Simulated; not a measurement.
# The I–V curve of a NbC/WS2/TaN junction, part 6 of 6

What current flows through NbC/WS2/TaN, and is the curve linear and symmetric? The lower electrode is NbC rock salt(111), the upper one TaN rock salt(111); the barrier is WS2 2H layers (two layers in the relaxed core). In the first transport cell, after relaxation, the nearest pair of electrode and barrier is C–S at 3.21 Å, at a slant, too long for a bond, at the lower face and Ta–S at 2.47 Å, along the normal, at the upper one. A gap without bonds adds to the barrier. All share a net of side 3.182 Å, which strains the lower electrode by +0.0 %, the upper one by +1.8 % and the barrier by +0.4 %, against typed lattice constants near PBE's. The first steps treat the bulk electrodes alone.

PBE+D3(BJ) DFT, plane waves, PAW files (the session's first sound run).

So far, transmission at the Fermi level (a spin, zone mean): step 6 (T(E) of the junction) 5.2e-4.

## Step 7: A check of the settings

This step: PBE DFT, plane waves, PAW files; current against voltage, self-consistent between two reservoirs; changed: scf.eigensolver.kind = "davidson", hamiltonian.dispersion = "d3bj".

System of this step: NbC/WS2/TaN. The cell holds 40 atoms: 9 C, 8 Nb, 4 S, 2 W, 9 Ta and 8 N. Cell: a = 3.182 Å, b = 3.182 Å, c = 67.965 Å, α = 90.0°, β = 90.0°, γ = 120.0°. Regions: left electrode, 17 atoms (9 C and 8 Nb); barrier, 6 atoms (4 S and 2 W); right electrode, 17 atoms (9 Ta and 8 N). Vacuum lies along c.

This run repeats an earlier one, its twin (the current run, 6 atomic planes between the electrodes), with two settings changed (scf.eigensolver.kind, hamiltonian.dispersion; files written aside). It is meant to test whether the numerical route changes the result or only the time and that a pairwise dispersion term, which adds to the energy and not to the potential, leaves the transmission of fixed atoms as it is. Where the input is shown as a difference, that is against the step before, not the twin.

Contents of input.yaml:

```yaml
crystal:
  lattice:
    - [3.182, 0.0, 0.0]
    - [-1.591, 2.7556928348, 0.0]
    - [0.0, 0.0, 67.9651305533]
  atoms:
    - { symbol: C, position: [0.0, 0.0, 0.1029939903] }
    - { symbol: Nb, position: [0.33333333, 0.66666667, 0.1217401491] }
    - { symbol: C, position: [0.66666667, 0.33333333, 0.1404863079] }
    - { symbol: Nb, position: [0.0, 0.0, 0.1592324666] }
    - { symbol: C, position: [0.33333333, 0.66666667, 0.1779786254] }
    - { symbol: Nb, position: [0.66666667, 0.33333333, 0.1967247842] }
    - { symbol: C, position: [0.0, 0.0, 0.2154709429] }
    - { symbol: Nb, position: [0.33333333, 0.66666667, 0.2342171017] }
    - { symbol: C, position: [0.66666667, 0.33333333, 0.2529632605] }
    - { symbol: Nb, position: [0.0, 0.0, 0.2717094192] }
    - { symbol: C, position: [0.33333333, 0.66666667, 0.290455578] }
    - { symbol: Nb, position: [0.66666667, 0.33333333, 0.3092017367] }
    - { symbol: C, position: [0.0, 0.0, 0.3279478955] }
    - { symbol: Nb, position: [0.33333333, 0.66666667, 0.3466940543] }
    - { symbol: C, position: [0.66666667, 0.33333333, 0.365440213] }
    - { symbol: Nb, position: [0.0, 0.0, 0.3841863718] }
    - { symbol: C, position: [0.33333333, 0.66666667, 0.3983652438] }
    - { symbol: S, position: [0.66666667, 0.33333333, 0.4371586665] }
    - { symbol: W, position: [0.33333333, 0.66666667, 0.4602210449] }
    - { symbol: S, position: [0.66666667, 0.33333333, 0.4831814429] }
    - { symbol: S, position: [0.33333333, 0.66666667, 0.5254600584] }
    - { symbol: W, position: [0.66666667, 0.33333333, 0.5484008727] }
    - { symbol: S, position: [0.33333333, 0.66666667, 0.5718533509] }
    - { symbol: Ta, position: [0.33333333, 0.66666667, 0.6082307794] }
    - { symbol: "N", position: [0.66666667, 0.33333333, 0.6266457572] }
    - { symbol: Ta, position: [0.0, 0.0, 0.6446697741] }
    - { symbol: "N", position: [0.33333333, 0.66666667, 0.6626937909] }
    - { symbol: Ta, position: [0.66666667, 0.33333333, 0.6807178077] }
    - { symbol: "N", position: [0.0, 0.0, 0.6987418245] }
    - { symbol: Ta, position: [0.33333333, 0.66666667, 0.7167658414] }
    - { symbol: "N", position: [0.66666667, 0.33333333, 0.7347898582] }
    - { symbol: Ta, position: [0.0, 0.0, 0.752813875] }
    - { symbol: "N", position: [0.33333333, 0.66666667, 0.7708378919] }
    - { symbol: Ta, position: [0.66666667, 0.33333333, 0.7888619087] }
    - { symbol: "N", position: [0.0, 0.0, 0.8068859255] }
    - { symbol: Ta, position: [0.33333333, 0.66666667, 0.8249099423] }
    - { symbol: "N", position: [0.66666667, 0.33333333, 0.8429339592] }
    - { symbol: Ta, position: [0.0, 0.0, 0.860957976] }
    - { symbol: "N", position: [0.33333333, 0.66666667, 0.8789819928] }
    - { symbol: Ta, position: [0.66666667, 0.33333333, 0.8970060097] }
kpoints:
  mp_grid: { grid: [12, 12, 1] }
scf:
  occupations: { method: fermi_dirac, width: 0.1 }
  max_iter: 150
  eigensolver: { kind: davidson }
hamiltonian:
  xc: pbe
  dispersion: d3bj
output:
  current_voltage:
    bias: [0.2, 1.0, -0.2, -1.0]
    kmesh: [18, 18]
    leads: [[7, 9], [31, 33]]
    electrode_ends: [16, 23]
  write_potential: true
  write_density: true
  volumetric_format: npy
```

Run with:

```console
> dft run input.yaml --threads 4 --pin off --max-ram 16384MiB --backend cpu --events-out ev --progress --plain --runs-dir out
```

Numbers of over 12 decimals in the logs are rounded to 6 here.

The log of the run:

```text
[...]
Crystal: 40 atoms, lattice volume = 595.960 Å³
Basis set: ecut = 420 eV, 11723 PW (Γ)
Bands: 215, of which v1, the nominal top of the filled ones, is band 175 counted from 1 (174 counted from 0)
Symmetry: 6 space group operations
[...]
k-points: 19 of 144 (time reversal used)
[...]
SCF iter   1: F=—  HF=-155554.140775 eV  |F-HF|=—  |Δ(HF+E_count)|=         —  Δρ=1.54e-2  dr2=2.11e2  ethr=1.77e-3  ⟨swp⟩=6.3  Hψ=17163  notcnv=0
[...]
SCF iter  15: F=-155553.210070 eV  HF=-155553.210070 eV  |F-HF|=3.86e-8  |Δ(HF+E_count)|=   1.51e-9  Δρ=8.78e-7  dr2=4.04e-8  ethr=5.49e-11  ⟨swp⟩=2.1  Hψ=7587  notcnv=0
the search or the solves at the SCF's close seem to have found levels that the self-consistency loop had missed (the run counts 1). By its estimate they hold under 1e-12 electrons; where the run keeps them, the occupations were computed again with them
SCF 1 converged in 15 iterations: F = -155553.210070 eV  dr2 = 4.04e-8
[...]
bias +0 V, iteration  1: dr2 7.60e-2 eV, mean Fermi level 13.4796 eV
bias +0 V, iteration  2: dr2 4.27e-2 eV, mean Fermi level 13.4814 eV
bias +0 V, iteration  3: dr2 4.50e-3 eV, mean Fermi level 13.4812 eV
bias +0 V, iteration  4: dr2 6.48e-3 eV, mean Fermi level 13.4801 eV
bias +0 V, iteration  5: dr2 4.34e-3 eV, mean Fermi level 13.4822 eV
bias +0 V, iteration  6: dr2 3.86e-4 eV, mean Fermi level 13.4815 eV
bias +0 V, iteration  7: dr2 2.01e-4 eV, mean Fermi level 13.4818 eV
bias +0 V, iteration  8: dr2 9.13e-5 eV, mean Fermi level 13.4818 eV
bias +0 V, iteration  9: dr2 3.40e-5 eV, mean Fermi level 13.4817 eV
bias +0 V, iteration 10: dr2 9.06e-6 eV, mean Fermi level 13.4817 eV
bias +0 V, iteration 11: dr2 2.57e-6 eV, mean Fermi level 13.4817 eV
bias +0 V, iteration 12: dr2 1.35e-7 eV, mean Fermi level 13.4818 eV
bias +0 V, iteration 13: dr2 8.91e-9 eV, mean Fermi level 13.4818 eV
bias +0.2 V, iteration  1: dr2 5.31e1 eV, mean Fermi level 13.4825 eV
bias +0.2 V, iteration  2: dr2 8.57e0 eV, mean Fermi level 13.4836 eV
bias +0.2 V, iteration  3: dr2 3.64e-2 eV, mean Fermi level 13.4854 eV
bias +0.2 V, iteration  4: dr2 6.99e-4 eV, mean Fermi level 13.4850 eV
bias +0.2 V, iteration  5: dr2 2.06e-4 eV, mean Fermi level 13.4852 eV
bias +0.2 V, iteration  6: dr2 1.71e-5 eV, mean Fermi level 13.4850 eV
bias +0.2 V, iteration  7: dr2 2.13e-6 eV, mean Fermi level 13.4850 eV
bias +0.2 V, iteration  8: dr2 1.12e-6 eV, mean Fermi level 13.4849 eV
bias +0.2 V, iteration  9: dr2 1.76e-7 eV, mean Fermi level 13.4849 eV
bias +0.2 V, iteration 10: dr2 2.22e-8 eV, mean Fermi level 13.4849 eV
bias +1 V, iteration  1: dr2 4.53e2 eV, mean Fermi level 13.5100 eV
bias +1 V, iteration  2: dr2 1.11e2 eV, mean Fermi level 13.5088 eV
bias +1 V, iteration  3: dr2 8.68e0 eV, mean Fermi level 13.5095 eV
bias +1 V, iteration  4: dr2 2.18e-1 eV, mean Fermi level 13.5146 eV
bias +1 V, iteration  5: dr2 2.33e-2 eV, mean Fermi level 13.5203 eV
bias +1 V, iteration  6: dr2 2.02e-3 eV, mean Fermi level 13.5219 eV
bias +1 V, iteration  7: dr2 8.23e-4 eV, mean Fermi level 13.5219 eV
bias +1 V, iteration  8: dr2 3.34e-4 eV, mean Fermi level 13.5210 eV
bias +1 V, iteration  9: dr2 9.06e-5 eV, mean Fermi level 13.5212 eV
bias +1 V, iteration 10: dr2 2.03e-5 eV, mean Fermi level 13.5211 eV
bias +1 V, iteration 11: dr2 2.62e-6 eV, mean Fermi level 13.5210 eV
bias +1 V, iteration 12: dr2 4.90e-7 eV, mean Fermi level 13.5210 eV
bias +1 V, iteration 13: dr2 1.25e-7 eV, mean Fermi level 13.5210 eV
bias +1 V, iteration 14: dr2 1.75e-8 eV, mean Fermi level 13.5210 eV
bias -0.2 V, iteration  1: dr2 5.68e-2 eV, mean Fermi level 13.4756 eV
bias -0.2 V, iteration  2: dr2 6.39e-4 eV, mean Fermi level 13.4799 eV
bias -0.2 V, iteration  3: dr2 4.68e-4 eV, mean Fermi level 13.4799 eV
[...]
bias -1 V, iteration  6: dr2 5.42e-1 eV, mean Fermi level 13.4623 eV
bias -1 V, iteration  7: dr2 1.09e-1 eV, mean Fermi level 13.4670 eV
bias -1 V, iteration  8: dr2 7.93e-3 eV, mean Fermi level 13.4722 eV
bias -1 V, iteration  9: dr2 4.59e-3 eV, mean Fermi level 13.4724 eV
bias -1 V, iteration 10: dr2 3.34e-4 eV, mean Fermi level 13.4740 eV
bias -1 V, iteration 11: dr2 2.00e-4 eV, mean Fermi level 13.4744 eV
bias -1 V, iteration 12: dr2 5.46e-5 eV, mean Fermi level 13.4745 eV
bias -1 V, iteration 13: dr2 2.26e-5 eV, mean Fermi level 13.4747 eV
bias -1 V, iteration 14: dr2 8.64e-6 eV, mean Fermi level 13.4749 eV
bias -1 V, iteration 15: dr2 2.72e-6 eV, mean Fermi level 13.4749 eV
bias -1 V, iteration 16: dr2 5.19e-7 eV, mean Fermi level 13.4749 eV
bias -1 V, iteration 17: dr2 9.25e-8 eV, mean Fermi level 13.4749 eV
transmission: 196 of 1924 steps passed
transmission: 388 of 1924 steps passed
[...]
transmission: 1924 of 1924 steps passed
[...]
SCF converged after 15 iterations
Free energy (F): -155553.210070 eV
[...]
Internal energy: -155552.696707 eV  (E = F + TS)
E sigma→0 (E₀):  -155552.953388 eV
Entropy (-TS):   -0.513363 eV (-12.834 meV/atom)
Fermi energy:    13.478680 eV
[...]
--- Band table (eV; the first three rows and the last of 19) ---
  k-point 0: bands = [... 171 lower, 12.7393, 12.7393, 12.7532, 12.9723, 12.9723, 13.1640, 13.2747, 13.2747, ... 36 higher]
  k-point 1: bands = [... 171 lower, 12.6031, 12.7233, 12.8168, 12.8758, 13.0367, 13.1271, 13.1372, 13.3590, ... 36 higher]
  k-point 2: bands = [... 171 lower, 12.7839, 12.9068, 12.9610, 12.9858, 13.0245, 13.2450, 13.2654, 13.3068, ... 36 higher]
  k-point 18: bands = [... 171 lower, 13.2589, 13.5618, 13.5716, 13.6167, 14.0419, 14.1949, 14.2200, 14.2293, ... 36 higher]
--- Current–voltage curve ---
[...]
electrodes : end at 27.07 and 41.34 Å
  density    : 281 bands, filled at a thermal energy of 1.000e-1 eV; current at 300 K
[...]
-0.2    -1.1767e-8          -7.7380e-9           -1.1750e-8      4.0479e-13     -0.198          -3.56e-3           28.1   9
        -1    -8.5850e-8          -6.1634e-8           -8.9700e-8      9.8418e-12     -0.990          -1.81e-2           27.9   17
  At 0 V the conductance is 6.1865e-8 S, 7.0553e11 S/m².
[...]
```

Wall time 59 min (4 threads of Arm Neoverse V1, shared host); peak memory 4.6 GiB; 3.8 h of CPU time.

Numbers from this step:

```yaml
free_energy: -155553.2101 eV
fermi_energy: 13.48 eV
```

Checks by voltage:

```tsv
bias (V)	current density (ampere/m²)	current on every other mesh point (ampere)	drop across the junction (V)	electrons moved	electrons in bound states	misfit, lower lead (eV)	misfit, upper lead (eV)	iterations
-1	-9.79e11	-6.16e-8	-0.9902	-0.01812	5.78e-4	0.02532	0.02786	17
-0.2	-1.34e11	-7.74e-9	-0.198	-0.003556	1.42e-4	0.02811	0.02815	9
0	0	0	0	0	0	0.02941	0.0282	13
0.2	2.89e11	2.42e-8	0.1977	0.003084	4.74e-4	0.02915	0.02682	10
1	3.72e12	3.66e-7	0.9876	0.01012	0.02232	0.02783	0.03304	14
```

Cell area 8.769 Å^2. The current through one cell by bias:

```tsv
bias (V)	current through one cell (nA)
-1.000	-85.8
-0.200	-11.8
0.000	0
0.200	25.4
1.000	326
```

Bias 0 V. Transmission and channels, zone mean against energy, zero at the mean Fermi level:

```tsv
energy (eV)	transmission	channels, left	channels, right
-0.259	0.00211	1.15	1.85
-0.233	0.0129	1.13	1.89
-0.207	0.00363	1.18	1.85
-0.181	0.00760	1.22	1.78
-0.155	0.00367	1.22	1.78
-0.129	0.00219	1.22	1.76
-0.103	9.8e-4	1.22	1.76
-0.078	0.00114	1.26	1.83
-0.052	0.00215	1.30	1.91
-0.026	7.4e-4	1.28	1.93
0.000	5.2e-4	1.31	1.85
0.026	5.1e-4	1.31	1.89
0.052	4.9e-4	1.31	1.87
0.078	5.1e-4	1.33	1.89
0.103	5.2e-4	1.33	1.93
0.129	5.2e-4	1.37	1.83
0.155	4.9e-4	1.33	1.85
0.181	5.1e-4	1.33	1.99
0.207	5.5e-4	1.33	1.95
0.233	5.4e-4	1.33	1.91
0.259	4.9e-4	1.33	1.80
```

Bias 1 V. The transmission and channels, zone mean by energy, zero at the mean Fermi level:

```tsv
energy (eV)	transmission	channels, left	channels, right
-0.776	0.00492	0.725	1.89
-0.724	0.00835	0.716	1.85
-0.672	0.00982	0.716	1.81
-0.620	0.0222	0.787	1.78
-0.569	0.00987	0.806	1.83
-0.517	0.00825	0.935	1.91
-0.465	0.00761	0.935	1.89
-0.414	0.00576	0.948	1.89
-0.336	0.00632	0.948	1.81
-0.310	0.0285	0.948	1.96
-0.284	0.00433	0.948	1.99
-0.233	0.00316	0.929	1.88
-0.181	0.0119	0.985	1.91
-0.129	0.00770	1.11	1.99
-0.078	0.00304	1.11	2.06
-0.026	0.00441	1.11	2.15
0.000	0.00293	1.11	2.15
0.026	0.00188	1.11	2.15
0.078	0.00127	1.08	2.08
0.129	0.00119	1.11	1.99
0.181	0.00124	1.13	2.06
0.233	0.00134	1.15	2.17
0.284	0.00145	1.18	2.27
0.336	0.00159	1.22	2.25
0.414	0.00182	1.22	2.40
0.465	0.00188	1.31	2.40
0.517	0.00194	1.31	2.40
0.569	0.00213	1.30	2.49
0.620	0.00256	1.33	2.51
0.672	0.00257	1.33	2.62
0.724	0.00323	1.33	2.77
0.776	0.00324	1.33	2.88
```

Bias -1 V. Transmission and channels, zone mean against energy, zero at the mean Fermi level:

```tsv
energy (eV)	transmission	channels, left	channels, right
-0.776	0.00173	1.15	1.44
-0.750	0.00290	1.15	1.41
-0.698	0.00123	1.18	1.48
-0.620	7.2e-4	1.22	1.52
-0.543	0.00119	1.30	1.61
-0.517	0.0108	1.31	1.57
-0.491	0.00152	1.31	1.61
-0.439	0.00864	1.31	1.61
-0.414	0.00173	1.30	1.61
-0.336	0.00246	1.33	1.65
-0.310	0.00614	1.33	1.69
-0.259	0.00140	1.33	1.69
-0.181	5.8e-4	1.43	1.76
-0.103	3.2e-4	1.47	1.76
-0.026	2.6e-4	1.47	1.76
0.000	2.8e-4	1.47	1.80
0.026	6.0e-4	1.43	1.83
0.103	2.8e-4	1.45	1.78
0.181	3.0e-4	1.56	1.83
0.259	3.3e-4	1.64	1.85
0.336	0.00183	1.65	1.78
0.414	4.7e-4	1.71	1.83
0.491	6.0e-4	1.77	1.89
0.543	8.3e-4	1.77	1.91
0.620	0.00111	1.73	1.85
0.698	0.00154	1.73	1.95
0.776	0.00220	1.77	1.91
```

Table of Hartree potential energy less that at 0 V, planar mean by z:

```tsv
z (Å)	0.2 V (eV)	1 V (eV)	-0.2 V (eV)	-1 V (eV)
0.0	-0.00433	-0.00314	0.00693	0.0396
2.5	0.0391	0.217	-0.0379	-0.184
5.0	0.0824	0.437	-0.0819	-0.405
7.5	0.103	0.540	-0.101	-0.505
10.0	0.103	0.539	-0.101	-0.503
12.5	0.103	0.540	-0.102	-0.509
15.0	0.103	0.539	-0.101	-0.501
17.5	0.103	0.537	-0.0994	-0.494
20.0	0.103	0.536	-0.100	-0.500
22.5	0.103	0.534	-0.102	-0.506
25.0	0.102	0.523	-0.101	-0.504
27.5	0.0982	0.484	-0.0993	-0.496
30.0	0.0540	0.0676	-0.0724	-0.376
32.5	0.0435	0.0126	-0.0623	-0.334
35.0	-0.0498	-0.294	0.0453	0.212
37.5	-0.0784	-0.389	0.0781	0.388
40.0	-0.0923	-0.442	0.0933	0.468
42.5	-0.0962	-0.457	0.0975	0.490
45.0	-0.0969	-0.460	0.0984	0.494
47.5	-0.0960	-0.456	0.0980	0.492
50.0	-0.0933	-0.443	0.0979	0.492
52.5	-0.0945	-0.450	0.0981	0.493
55.0	-0.0968	-0.460	0.0982	0.493
57.5	-0.0976	-0.462	0.0982	0.493
60.0	-0.0981	-0.463	0.0981	0.493
62.5	-0.0924	-0.449	0.0973	0.489
65.0	-0.0556	-0.263	0.0601	0.305
67.5	-0.0124	-0.0441	0.0153	0.0814
```

The zero-bias conductance is 7.1e11 S/m² against 7.1e11 S/m² in the twin: no change within 1 %, at 1.4 times the CPU time.

## Step 8: Outcome

```json
{"conductance at zero bias": "7.1e11 S/m²", "current density at -1 V": "-9.8e11 A/m²", "current density at -0.2 V": "-1.3e11 A/m²", "current density at +0.2 V": "2.9e11 A/m²", "current density at +1 V": "3.7e12 A/m²"}
```

What this shows: At 1 V the junction carries 3.7e12 A/m². Against the linear law (zero-bias conductance times bias) the currents are 1.4 (-1 V), 0.95 (-0.2 V), 2.0 (+0.2 V) and 5.3 (+1 V) times as large. At the Fermi level the layers of the barrier in the wide-window run (6 planes) hold from 0.033 to 0.20 states an eV and atom. The forward current is 2.2 times the reverse one at ±0.2 V and 3.8 times the reverse one at ±1 V. On every other mesh point the current differs by up to 34 %, and the leads' misfit reaches 33 meV; ratios near 1 within such errors aren't resolved. At +1 V states bound at the junction, filled by the side they lie on, hold more charge than the bias moved, so the potential there rests on that rule. Between 99 and 99 % of the bias drops across the junction. No spin-orbit coupling, phonons, disorder or image charges enter; the interfaces are ordered, one cell wide and lattice-matched by strain. Semilocal gaps are too small, which can bring a band edge of the barrier nearer to the Fermi level than it is.

[Logs are printed without paths, hosts, clocks, repeated set-up lines and the standing remarks that a program may print on its own settings, such as how far it seeks lower states.]

[Hosts, paths, dates, database ids (printed as entryN), source tags and the programs' standing remarks are cut or masked in the printed files.]
